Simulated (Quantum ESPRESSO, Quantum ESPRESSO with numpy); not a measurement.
# In3GaP4 (ordered alloy, x = 0.25, cubic ordering, run in its primitive cell, cell built by hand): band edges, effective masses and transport, part 6 of 7

Aim: where do the bands of In3GaP4 (ordered alloy, x = 0.25, cubic ordering, run in its primitive cell, cell built by hand) have their extrema, how heavy are electrons and holes, and what Seebeck coefficient follows?

Quantum ESPRESSO 7.5; DFT PBEsol, scalar-relativistic, plane waves, GBRV ultrasoft pseudopotentials.

So far, gap on the ground-state mesh (eV): step 2 (a first look on a coarse mesh) 0.708; step 3 (relaxing cell and atoms, occupations fixed, SCF threshold …) 0.794. The relaxed cell has a = 5.752 Å (conventional setting).

The structure was built from a prototype and need not be the compound's stable phase.

### 7. Curvature at the band edges

The curvature is taken from levels at small steps around each extremum, in 13 directions and at two step lengths.

bands.in reads:

```
&control
  verbosity = 'high'
   calculation = 'bands'
   prefix = 'x'
   outdir = './tmp'
   pseudo_dir = './pseudo'
/
&system
  nbnd = 53
   ibrav = 0
   nat = 8
   ntyp = 3
   ecutwfc = 45.0
   ecutrho = 270.0
   occupations = 'fixed'
/
&electrons
  diago_full_acc = .true.
  diago_thr_init = 1.0d-9
   conv_thr = 1.0d-12
   mixing_beta = 0.7
   electron_maxstep = 100
/
ATOMIC_SPECIES
 Ga     69.7230  Ga.upf
 In    114.8180  In.upf
 P      30.9738  P.upf
CELL_PARAMETERS angstrom
     5.752143193    0.000000000    0.000000000
     0.000000000    5.752143193    0.000000000
     0.000000000    0.000000000    5.752143193
ATOMIC_POSITIONS crystal
 Ga     0.000000000   0.000000000   0.000000000
 In     0.000000000   0.500000000   0.500000000
 In     0.500000000   0.000000000   0.500000000
 In     0.500000000   0.500000000   0.000000000
 P      0.239053456   0.239053456   0.239053456
 P      0.239053456   0.760946544   0.760946544
 P      0.760946544   0.239053456   0.760946544
 P      0.760946544   0.760946544   0.239053456
K_POINTS crystal
 159
   0.000000000  0.000000000  0.000000000 1
   0.007323856  0.000000000  0.000000000 1
   0.000000000  0.007323856  0.000000000 1
   0.000000000  0.000000000  0.007323856 1
   0.005178748  0.005178748  0.000000000 1
   0.005178748 -0.005178748  0.000000000 1
   0.005178748  0.000000000  0.005178748 1
   0.005178748  0.000000000 -0.005178748 1
      [... 151 more points cut here ...]
```

Launch:

```bash
$ OMP_NUM_THREADS=1 mpirun -n 4 pw.x -nk 4 -in bands.in > bands.out
```

The log of the run:

```text
[banner, memory and clock lines left out]
Program PWSCF v.7.5

     Atomic positions and unit cell read from directory:
     ./tmp/x.save/

     Message from routine setup:
     using ibrav=0 with symmetry is DISCOURAGED, use correct ibrav instead

     G-vector sticks info

     bravais-lattice index     =            0
     lattice parameter (alat)  =      10.8700  a.u.
     unit-cell volume          =    1284.3567 (a.u.)^3
     number of atoms/cell      =            8
     number of atomic types    =            3
     number of electrons       =        78.00
     number of Kohn-Sham states=           53
     kinetic-energy cutoff     =      45.0000  Ry
     charge density cutoff     =     270.0000  Ry
     Exchange-correlation= SLA  PW   PSX  PSC
                           (   1   4  10   8   0   0   0)

     celldm(1)=  10.869975  celldm(2)=   0.000000  celldm(3)=   0.000000
     celldm(4)=   0.000000  celldm(5)=   0.000000  celldm(6)=   0.000000

     crystal axes: (cart. coord. in units of alat)
               a(1) = (   1.000000   0.000000   0.000000 )
               a(2) = (   0.000000   1.000000   0.000000 )
               a(3) = (   0.000000   0.000000   1.000000 )

     reciprocal axes: (cart. coord. in units 2 pi/alat)
               b(1) = (  1.000000  0.000000  0.000000 )
               b(2) = (  0.000000  1.000000  0.000000 )
               b(3) = (  0.000000  0.000000  1.000000 )

     PseudoPot. # 1 for Ga read from file:
     ./pseudo/Ga.upf
     Pseudo is Ultrasoft + core correction, Zval = 19.0
     Using radial grid of  871 points,  6 beta functions with:
                l(1) =   0
                l(2) =   0
                l(3) =   1
                l(4) =   1
                l(5) =   2
                l(6) =   2
     Q(r) pseudized with  8 coefficients,  rinner =    1.250   1.250   1.250
                                                       1.250   1.250

     PseudoPot. # 2 for In read from file:
     ./pseudo/In.upf
     Pseudo is Ultrasoft + core correction, Zval = 13.0
     Using radial grid of  889 points,  6 beta functions with:
                l(1) =   0
                l(2) =   0
                l(3) =   1
                l(4) =   1
                l(5) =   2
                l(6) =   2
     Q(r) pseudized with  6 coefficients,  rinner =    1.400   1.400   1.400
                                                       1.400   1.400

     PseudoPot. # 3 for P  read from file:
     ./pseudo/P.upf
     Pseudo is Ultrasoft + core correction, Zval =  5.0
     Using radial grid of  903 points,  6 beta functions with:
                l(1) =   0
                l(2) =   0
                l(3) =   1
                l(4) =   1
                l(5) =   2
                l(6) =   2
     Q(r) pseudized with  8 coefficients,  rinner =    1.300   1.300   1.300
                                                       1.300   1.300

     atomic species   valence    mass     pseudopotential
     Ga               19.00    69.72300     Ga( 1.00)
     In               13.00   114.81800     In( 1.00)
     P                 5.00    30.97380     P ( 1.00)

     24 Sym. Ops. (no inversion) found

   Cartesian axes

     site n.     atom                  positions (alat units)
         1        Ga     tau(   1) = (   0.0000000   0.0000000   0.0000000  )
         2        In     tau(   2) = (   0.0000000   0.5000000   0.5000000  )
         3        In     tau(   3) = (   0.5000000   0.0000000   0.5000000  )
         4        In     tau(   4) = (   0.5000000   0.5000000   0.0000000  )
         5        P      tau(   5) = (   0.2390535   0.2390535   0.2390535  )
         6        P      tau(   6) = (   0.2390535   0.7609465   0.7609465  )
         7        P      tau(   7) = (   0.7609465   0.2390535   0.7609465  )
         8        P      tau(   8) = (   0.7609465   0.7609465   0.2390535  )

   Crystallographic axes

     site n.     atom                  positions (cryst. coord.)
         1        Ga     tau(   1) = (  0.0000000  0.0000000  0.0000000  )
         2        In     tau(   2) = (  0.0000000  0.5000000  0.5000000  )
         3        In     tau(   3) = (  0.5000000  0.0000000  0.5000000  )
         4        In     tau(   4) = (  0.5000000  0.5000000  0.0000000  )
         5        P      tau(   5) = (  0.2390535  0.2390535  0.2390535  )
         6        P      tau(   6) = (  0.2390535  0.7609465  0.7609465  )
         7        P      tau(   7) = (  0.7609465  0.2390535  0.7609465  )
         8        P      tau(   8) = (  0.7609465  0.7609465  0.2390535  )

     number of k points=   159
                       cart. coord. in units 2pi/alat
        k(    1) = (   0.0000000   0.0000000   0.0000000), wk =   0.0125786
        k(    2) = (   0.0073239   0.0000000   0.0000000), wk =   0.0125786
        k(    3) = (   0.0000000   0.0073239   0.0000000), wk =   0.0125786
        k(    4) = (   0.0000000   0.0000000   0.0073239), wk =   0.0125786
        k(    5) = (   0.0051787   0.0051787   0.0000000), wk =   0.0125786
        k(    6) = (   0.0051787  -0.0051787   0.0000000), wk =   0.0125786
        [...]

                       cryst. coord.
        k(    1) = (   0.0000000   0.0000000   0.0000000), wk =   0.0125786
        k(    2) = (   0.0073239   0.0000000   0.0000000), wk =   0.0125786
        k(    3) = (   0.0000000   0.0073239   0.0000000), wk =   0.0125786
        k(    4) = (   0.0000000   0.0000000   0.0073239), wk =   0.0125786
        k(    5) = (   0.0051787   0.0051787   0.0000000), wk =   0.0125786
        k(    6) = (   0.0051787  -0.0051787   0.0000000), wk =   0.0125786
        [...]

     Dense  grid:    96177 G-vectors     FFT dimensions: (  60,  60,  60)

     Smooth grid:    52299 G-vectors     FFT dimensions: (  48,  48,  48)

     Dynamical RAM for                 wfc:       5.29 MB

     Dynamical RAM for     wfc (w. buffer):       5.29 MB

     Dynamical RAM for           str. fact:       4.40 MB

     Dynamical RAM for           local pot:       0.00 MB

     Dynamical RAM for          nlocal pot:      14.39 MB

     Dynamical RAM for                qrad:       3.96 MB

     Dynamical RAM for          rho,v,vnew:       9.35 MB

     Dynamical RAM for           G-vectors:       5.90 MB

     Dynamical RAM for          h,s,v(r/c):       0.51 MB

     Dynamical RAM for          <psi|beta>:       0.12 MB

     Dynamical RAM for                 psi:      10.59 MB

     Dynamical RAM for                hpsi:      10.59 MB

     Dynamical RAM for                spsi:      10.59 MB

     Dynamical RAM for      wfcinit/wfcrot:      10.65 MB

     Dynamical RAM for           addusdens:      70.81 MB

     The potential is recalculated from file :
     ./tmp/x.save/charge-density

     Starting wfcs are   55 randomized atomic wfcs

     Band Structure Calculation
     Davidson diagonalization with overlap

     Computing kpt #:     1  of    40 on this pool

     Computing kpt #:     2  of    40 on this pool

     Computing kpt #:     3  of    40 on this pool

     Computing kpt #:     4  of    40 on this pool

     Computing kpt #:     5  of    40 on this pool

     Computing kpt #:     6  of    40 on this pool

     Computing kpt #:     7  of    40 on this pool

     Computing kpt #:     8  of    40 on this pool

     Computing kpt #:     9  of    40 on this pool

     Computing kpt #:    10  of    40 on this pool

     Computing kpt #:    11  of    40 on this pool

     Computing kpt #:    12  of    40 on this pool

     Computing kpt #:    13  of    40 on this pool

     Computing kpt #:    14  of    40 on this pool

     Computing kpt #:    15  of    40 on this pool

     Computing kpt #:    16  of    40 on this pool

[...]
Computing kpt #:    33  of    40 on this pool

     Computing kpt #:    34  of    40 on this pool

     Computing kpt #:    35  of    40 on this pool

     Computing kpt #:    36  of    40 on this pool

     Computing kpt #:    37  of    40 on this pool

     Computing kpt #:    38  of    40 on this pool

     Computing kpt #:    39  of    40 on this pool

     Computing kpt #:    40  of    40 on this pool

     ethr =  1.00E-09,  avg # of iterations = 83.6

     End of band structure calculation

          k = 0.0000 0.0000 0.0000 (  6619 PWs)   bands (ev):

   -86.8109 -86.8109 -86.8109  -7.4568  -7.4568  -7.4568  -7.3487  -7.3487
    -7.1640  -7.1640  -7.1640  -6.9976  -6.9976  -6.9976  -6.9591  -6.9261
    -6.9261  -6.9261  -6.9044  -6.9044  -6.8780  -6.8780  -6.8290  -4.6979
    -2.1119  -2.1119  -2.1119   0.5457   1.3047   1.3047   4.5520   4.5520
     4.5520   4.7804   4.7804   4.7804   7.1119   7.1119   7.1119   7.9061
     8.7576   8.7576   8.7576   9.0929   9.0929   9.3892  11.1140  11.1140
    11.1140  15.3854  16.3303  16.3303  16.6620

          k = 0.0073 0.0000 0.0000 (  6619 PWs)   bands (ev):

   -86.8109 -86.8109 -86.8109  -7.4568  -7.4568  -7.4568  -7.3487  -7.3487
    -7.1640  -7.1640  -7.1640  -6.9976  -6.9976  -6.9976  -6.9591  -6.9262
    -6.9262  -6.9261  -6.9044  -6.9044  -6.8780  -6.8780  -6.8290  -4.6977
    -2.1127  -2.1119  -2.1119   0.5461   1.3048   1.3053   4.5516   4.5518
     4.5518   4.7798   4.7803   4.7803   7.1080   7.1114   7.1114   7.9099
     8.7576   8.7585   8.7585   9.0934   9.0939   9.3901  11.1132  11.1148
    11.1148  15.3864  16.3272  16.3296  16.6567

          k = 0.0000 0.0073 0.0000 (  6619 PWs)   bands (ev):

   -86.8109 -86.8109 -86.8109  -7.4568  -7.4568  -7.4568  -7.3487  -7.3487
    -7.1640  -7.1640  -7.1640  -6.9976  -6.9976  -6.9976  -6.9591  -6.9262
    -6.9262  -6.9261  -6.9044  -6.9044  -6.8780  -6.8780  -6.8290  -4.6977
    -2.1127  -2.1119  -2.1119   0.5461   1.3048   1.3053   4.5516   4.5518
[...]
11.1148  15.3864  16.3272  16.3296  16.6567

          k = 0.0000 0.0000 0.0073 (  6619 PWs)   bands (ev):

[...]
4.5518   4.7798   4.7803   4.7803   7.1080   7.1114   7.1114   7.9099
     8.7576   8.7585   8.7585   9.0934   9.0939   9.3901  11.1132  11.1148
    11.1148  15.3864  16.3272  16.3296  16.6567

     [... levels at further points cut ...]
          k = 0.0159-0.0159-0.0159 (  6619 PWs)   bands (ev):

   -86.8109 -86.8109 -86.8109  -7.4568  -7.4568  -7.4568  -7.3487  -7.3487
    -7.1641  -7.1638  -7.1638  -6.9979  -6.9975  -6.9975  -6.9589  -6.9264
    -6.9264  -6.9263  -6.9043  -6.9043  -6.8780  -6.8780  -6.8291  -4.6948
    -2.1155  -2.1147  -2.1147   0.5516   1.3096   1.3096   4.5439   4.5514
     4.5514   4.7742   4.7742   4.7831   7.0526   7.1089   7.1089   7.9563
     8.7633   8.7669   8.7669   9.1035   9.1035   9.4011  11.1147  11.1196
    11.1196  15.3992  16.3036  16.3036  16.5974

     XML data file, pseudopotentials, collected wavefunctions
```

Run time: 6 min. Hardware: 4 MPI ranks of Arm Neoverse V2, shared host; peak memory 0.14 GiB; 24 min of CPU time.

This step gave:

| Quantity | Value |
| --- | --- |
| gap | 0.7942 eV |
| least direct gap at the extrema | 0.7942 eV |

Principal masses from central differences at 0.008 and 0.03 1/Å; none where several bands meet, where no mass tensor could be fitted or where the gap at the point is too small for a parabola; 0.04 and 0.08 1/Å away from Γ, extrapolated to zero step, since the plane-wave count jumps with k. Band extrema:

| band | point | k1 | k2 | k3 | valleys in the zone | degeneracy | E - E_VBM (eV) | direct gap there (eV) | m1 (m_e) | m2 (m_e) | m3 (m_e) | DOS mass of one valley (m_e) | conductivity mass (m_e) | non-parabolicity (1/eV) |
| --- | --- | --- | --- | --- | --- | --- | --- | --- | --- | --- | --- | --- | --- | --- |
| conduction | Γ | 0 | 0 | 0 | 1 | 1 | 0.7942 | 0.7942 | 0.0637 | 0.0637 | 0.0637 | 0.0637 | 0.0637 | 1.3 |
| conduction | R | 0.5 | 0.5 | 0.5 | 1 | 1 | 1.043 | 1.825 | 0.19 | 0.19 | 0.19 | 0.19 | 0.19 | - |
| valence | Γ | 0 | 0 | 0 | 1 | 3 | 0 | 0.7942 | - | - | - | - | - | - |

Cartesian directions of the cell. Directional masses, by row:

| band | point | branch from the edge | offset from the edge (eV) | m along 100 (m_e) | m along 010 (m_e) | m along 001 (m_e) | m along 110 (m_e) | m along 101 (m_e) | m along 011 (m_e) | m along 111 (m_e) |
| --- | --- | --- | --- | --- | --- | --- | --- | --- | --- | --- |
| conduction | Γ | 1 | 0 | 0.0637 | 0.0637 | 0.0637 | 0.0637 | 0.0637 | 0.0637 | 0.0637 |
| conduction | R | 1 | 0 | 0.189 | 0.189 | 0.189 | 0.19 | 0.19 | 0.19 | 0.19 |
| valence | Γ | 1 | 0 | 0.483 | 0.483 | 0.483 | 3.69 | 3.69 | 3.69 | 1.15 |
| valence | Γ | 2 | 0 | 0.483 | 0.483 | 0.483 | 0.482 | 0.482 | 0.482 | 1.15 |
| valence | Γ | 3 | 0 | 0.0627 | 0.0627 | 0.0627 | 0.0564 | 0.0564 | 0.0564 | 0.0546 |

The band alignment (eV, zero at the valence-band maximum):

|  | energy (eV) |
| --- | --- |
| conduction Γ | 0.79 |
| conduction R | 1.04 |
| valence Γ | 0.00 |
| valence Γ | 0.00 |
| valence Γ | 0.00 |

The refined gap is 0.794 eV, within a few meV of the value on the ground-state mesh. The valence top is threefold here, which spin–orbit coupling would split.

### 8. Boltzmann transport at constant relaxation time

The bands are interpolated by star functions and summed on a fine mesh. With rigid bands and one relaxation time τ, the Seebeck coefficient is free of τ and the conductivities scale with it.

This step: DFT PBEsol, scalar-relativistic, plane waves, GBRV ultrasoft pseudopotentials (Quantum ESPRESSO with numpy post-processing).

This step gave:

```
hole density-of-states mass at 300 K     : 1.41 m_e, all valleys
electron density-of-states mass at 300 K : 0.0765 m_e, all valleys; rough where light
gap used                                 : 0.7942 eV
```

(Part 6 of 7 ends here.)

[Launcher and loader lines and one remark on files are left out of these logs.]

[Logs are printed without paths, hosts, clocks, repeated set-up lines and the standing remarks that a program may print on its own settings, such as how far it seeks lower states.]

[Hosts, paths, dates, database ids (printed as entryN), source tags and the programs' standing remarks are cut or masked in the printed files.]
